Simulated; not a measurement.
# Twisted Zr2CO2 MXene bilayer, 38.21° (70 atoms) in motion

How do the atoms of twisted Zr2CO2 MXene bilayer, 38.21° (70 atoms) move, and what local order do they keep?

Calculated with an electronic-structure code; Kohn-Sham DFT, RPBE+D4, PAW (set soft_2), plane waves.

Most raw output is cut from this account.

**1. The starting structure**

The cell holds 70 atoms: 14 C, 28 Zr and 28 O. Its edges and angles: a = 8.757 Å, b = 8.757 Å, c = 26.080 Å, α = 90.0°, β = 90.0°, γ = 120.0°. It derives from Zr2CO2 (Zr2CO2 MXene). Zr2CO2 MXene (a = 3.31 Å) under Zr2CO2 MXene (a = 3.31 Å), bilayer, commensurate cell of 7 unit cells a layer, twist 38.21 deg; facing planes 2.88 Å apart; 14 Å of vacuum; layers as built, displaced by a Gaussian of 0.01 Å. Regions: layer 1, 35 atoms (7 C, 14 Zr and 14 O); layer 2, 35 atoms (7 C, 14 Zr and 14 O). Vacuum lies along c.

Before any run, some limits are plain. Only the Γ point is sampled, in a cell whose shortest periodic width is 8 Å.

**2. Single point at the start**

A single point comes first, to see the forces before anything moves.

Input file input.yaml:

```yaml
crystal:
  lattice:
    - [8.7574, 0.0, 0.0]
    - [-4.3787, 7.58413, 0.0]
    - [0.0, 0.0, 26.08]
  atoms:
    - { symbol: C, position: [0.00189, 0.00133, 0.35697] }
    - { symbol: Zr, position: [0.18967, 0.23873, 0.40905] }
    - { symbol: Zr, position: [0.23769, 0.04654, 0.30425] }
    - { symbol: O, position: [0.23706, 0.04875, 0.44412] }
    - { symbol: O, position: [0.18888, 0.23802, 0.26748] }
    - { symbol: C, position: [0.14179, 0.42851, 0.35612] }
    - { symbol: Zr, position: [0.33451, 0.66783, 0.40874] }
    - { symbol: Zr, position: [0.38188, 0.47526, 0.30355] }
[... 58 atom lines left out ...]
    - { symbol: Zr, position: [0.78769, 0.97802, 0.69539] }
    - { symbol: Zr, position: [0.83477, 0.21686, 0.59143] }
    - { symbol: O, position: [0.83638, 0.21756, 0.73222] }
    - { symbol: O, position: [0.78631, 0.97927, 0.55454] }
kpoints:
  mp_grid: { grid: [1, 1, 1] }
hamiltonian:
  xc: rpbe
  dispersion: d4
scf:
  occupations: { method: gaussian, width: 0.025 }
output:
  forces: true
```

Command:

```bash
> dft run input.yaml --threads 4 --pin off --max-ram 8192MiB --backend cpu --events-out ev --progress --plain --runs-dir out
```

Wall time 15 s (4 threads of Arm Neoverse V2, shared host); peak memory 2 GiB.

Read from the output:

```
free energy            : -136917.4200 eV
free energy per atom   : -1955.9631 eV/atom
SCF cycles             : 11
r.m.s. force component : 0.2618 eV/Å
longest force          : 0.9088 eV/Å
Fermi energy           : 4.647 eV
```

The r.m.s. force component of 0.26 eV/Å sets the starting point.

Length of the force by element:

```
element  coordination  atoms  mean length of the force (eV/Å)  spread   least   most
      C           all     14                            0.229   0.115    0.07  0.418
      O           all     28                            0.213  0.0699  0.0837   0.35
     Zr           all     28                            0.633   0.173   0.174  0.909
```

**3. Dynamics started at 600 K**

Without a thermostat the total energy must stay constant, which tests forces and time step. The time step is 1.0 fs.

Changes to input.yaml since step 2:

```diff
@@ -16 +16,8 @@
   forces: true
+md:
+  timestep: 1.0
+  n_steps: 220
+  ensemble: nve
+  temperature: 600
+  initial_velocities: maxwell_boltzmann
+  seed: 8834
```

Elapsed: 28 min, on 4 threads; peak memory 2.2 GiB; 1.8 h of CPU time.

The program notes that it switched symmetry off.

Rows from the run:

```
time (fs)  T (K)  potential (meV/atom)  conserved (meV/atom)
      0.0    600                   0.0                  0.00
     15.0    216                  49.1                  0.10
     29.0    349                  32.0                  0.03
     44.0    309                  37.1                  0.05
     59.0    231                  47.1                  0.07
     73.0    354                  31.4                  0.04
     88.0    287                  39.9                  0.07
    103.0    359                  30.8                  0.04
    117.0    303                  38.0                  0.06
    132.0    382                  27.8                  0.04
    147.0    323                  35.3                  0.05
    161.0    281                  40.7                  0.06
    176.0    383                  27.7                  0.04
    191.0    326                  35.0                  0.05
    205.0    273                  41.8                  0.06
    220.0    337                  33.6                  0.05
```

Mean square displacement from the first frame to the last: C 0.030 Å², Zr 0.050 Å², O 0.045 Å².

The mean square displacement by time lag:

```
time lag (fs)   C (Å²)   O (Å²)  Zr (Å²)
          1.0   6.2e-5   5.2e-5   9.1e-6
          5.0  0.00151  0.00126   2.3e-4
         10.0  0.00562  0.00479   8.8e-4
         14.0   0.0101  0.00886  0.00170
         19.0   0.0161   0.0149  0.00302
         23.0   0.0204   0.0201  0.00430
         28.0   0.0242   0.0262  0.00610
         32.0   0.0255   0.0305  0.00768
         37.0   0.0252   0.0346  0.00977
         41.0   0.0237   0.0366   0.0115
         46.0   0.0211   0.0375   0.0137
         50.0   0.0192   0.0368   0.0155
         55.0   0.0176   0.0347   0.0177
         60.0   0.0173   0.0316   0.0198
         64.0   0.0181   0.0288   0.0214
         69.0   0.0200   0.0255   0.0233
         73.0   0.0218   0.0235   0.0247
         78.0   0.0240   0.0218   0.0263
         82.0   0.0254   0.0215   0.0274
         87.0   0.0265   0.0221   0.0287
         91.0   0.0270   0.0234   0.0296
         96.0   0.0274   0.0259   0.0306
        100.0   0.0279   0.0282   0.0313
        105.0   0.0287   0.0313   0.0322
        110.0   0.0298   0.0342   0.0329
```

Over the second half of 220 fs the temperature averages 326 K with swings of 37 K r.m.s. The conserved energy stays within 0.095 meV/atom, peak to peak. From first frame to last Zr has the largest mean square displacement, 0.050 Å² at the end; the farthest move is 0.36 Å. The mean temperature of 326 K lies well off the 600 K of the input: without a thermostat, part of the starting kinetic energy flows into potential energy (about half from a start near a minimum). The run spans 0.22 ps, too short for its means to be equilibrium values.

**4. Local order late in the run**

The g(r) is a mean over the second half; what follows it is taken at the last frame.

Bonds before and after, by the cutoffs listed below:

```
pair  bonds before  bonds after  mean before (Å)  mean after (Å)  spread before (Å)  spread after (Å)
O-Zr            84           84            2.128           2.127              0.015             0.061
Zr-C            84           84            2.352           2.388              0.016             0.074
```

Mean of 14 frames; normalised to the volume that the atoms fill. Pair distribution functions g(r), in bins of 0.2 Å:

```
r (Å)  total   O-O  O-Zr   O-C  Zr-Zr  Zr-C    C-C
 1.90   0.08  0.00  0.26  0.00   0.00  0.00   0.00
 2.10   2.43  0.00  7.47  0.00   0.00  0.23   0.00
 2.30   1.98  0.00  1.24  0.00   0.00  9.86   0.00
 2.50   0.72  0.00  0.02  0.00   0.00  4.42   0.00
 2.70   0.01  0.01  0.00  0.01   0.00  0.02   0.00
 2.90   0.65  0.11  0.00  3.94   0.00  0.00   0.00
 3.10   1.02  1.01  0.00  4.98   0.18  0.00   0.77
 3.30   2.89  5.97  0.00  0.03   8.88  0.00  12.95
 3.50   0.58  1.32  0.06  0.00   1.91  0.00   1.10
 3.70   0.34  0.24  0.92  0.00   0.02  0.00   0.00
 3.90   0.92  0.20  2.26  0.00   0.00  0.99   0.00
 4.10   0.88  0.21  0.76  0.00   0.00  3.73   0.00
 4.30   0.23  0.19  0.20  0.63   0.00  0.20   0.00
 4.50   0.65  0.26  0.24  3.24   0.08  0.00   0.00
 4.70   0.37  0.18  0.26  0.18   1.46  0.00   0.00
 4.90   0.86  0.66  2.10  0.00   0.52  0.01   0.00
 5.10   1.74  1.24  3.81  0.04   0.19  1.72   0.00
 5.30   1.04  0.20  0.89  0.36   0.12  4.05   0.00
 5.50   0.76  0.38  0.14  3.69   0.25  0.13   0.10
 5.70   1.46  1.96  0.17  2.05   3.73  0.00   4.11
 5.90   0.53  1.02  0.14  0.39   1.42  0.00   0.74
 6.10   0.27  0.86  0.16  0.29   0.16  0.09   0.00
 6.30   0.17  0.17  0.12  0.24   0.16  0.27   0.00
 6.50   0.48  0.88  0.18  0.31   0.84  0.27   1.41
 6.70   0.91  1.55  0.89  0.28   1.26  0.27   2.30
 6.90   1.30  1.39  2.52  0.18   0.15  1.41   0.00
 7.10   0.82  0.28  0.75  0.85   0.12  2.38   0.00
 7.30   0.66  0.14  0.25  2.61   0.61  0.24   0.00
```

Bonds by pair of elements; cutoffs follow the first minimum of g(r), held within bounds set by covalent radii, and pairs that aren't listed don't count as bonded:

```
pair A-B  cutoff (Å)  bonds  mean length (Å)  spread (Å)  shortest (Å)  B about A  A about B
    O-Zr        2.82     84             2.13       0.061          2.01          3          3
    Zr-C        2.81     84             2.39       0.074          2.19          3          6
```

How many atoms have how many bonded neighbours:

```
element  mean   3   6
      C     6   0  14
      O     3  28   0
     Zr     6   0  28
```

Bond angles, per cent of each kind in bins of 5°:

```
angle (°)  C-Zr-O  Zr-C-Zr  O-Zr-O  C-Zr-C  Zr-O-Zr
    75–80     2.0      0.0     0.0     0.0      0.0
    80–85    39.7      3.3     0.0    14.3      0.0
    85–90    23.8     37.6     0.0    69.0      0.0
    90–95     1.2     33.8     0.0    16.7      0.0
   95–100     0.0      5.2    21.4     0.0     16.7
  100–105     0.0      0.0    63.1     0.0     72.6
  105–110     0.0      0.0    15.5     0.0      9.5
  110–115     0.0      0.0     0.0     0.0      1.2
  115–120     0.0      0.0     0.0     0.0      0.0
  120–125     0.0      0.0     0.0     0.0      0.0
  125–130     0.0      0.0     0.0     0.0      0.0
  130–135     0.0      0.0     0.0     0.0      0.0
  135–140     0.0      0.0     0.0     0.0      0.0
  140–145     0.0      0.0     0.0     0.0      0.0
  145–150     0.0      0.0     0.0     0.0      0.0
  150–155     0.0      0.0     0.0     0.0      0.0
  155–160     0.0      0.0     0.0     0.0      0.0
  160–165     5.6      0.0     0.0     0.0      0.0
  165–170    17.5      0.0     0.0     0.0      0.0
  170–175     9.9      4.3     0.0     0.0      0.0
  175–180     0.4     15.7     0.0     0.0      0.0
```

Bond angles (no mean is given where the spread exceeds 20°):

```
  angle  count  mean (°)  spread (°)
 C-Zr-O    252         -           -
Zr-C-Zr    210         -           -
 O-Zr-O     84       102           3
 C-Zr-C     84      87.8         2.4
Zr-O-Zr     84       102         2.4
```

First main peaks of g(r), for some of the pairs, lie near 3.31 Å (O-O), 2.12 Å (O-Zr), 3.03 Å (O-C), 3.34 Å (Zr-Zr), 2.38 Å (Zr-C) and 3.31 Å (C-C). Counting bonds as in the table, all C atoms have 6, all O atoms have 3 and all Zr atoms have 6 bonded neighbours.

[end of part 1 of 2]

[Logs are printed without paths, hosts, clocks, repeated set-up lines and the standing remarks that a program may print on its own settings, such as how far it seeks lower states.]

[Hosts, paths, dates, database ids (printed as entryN), source tags and the programs' standing remarks are cut or masked in the printed files.]
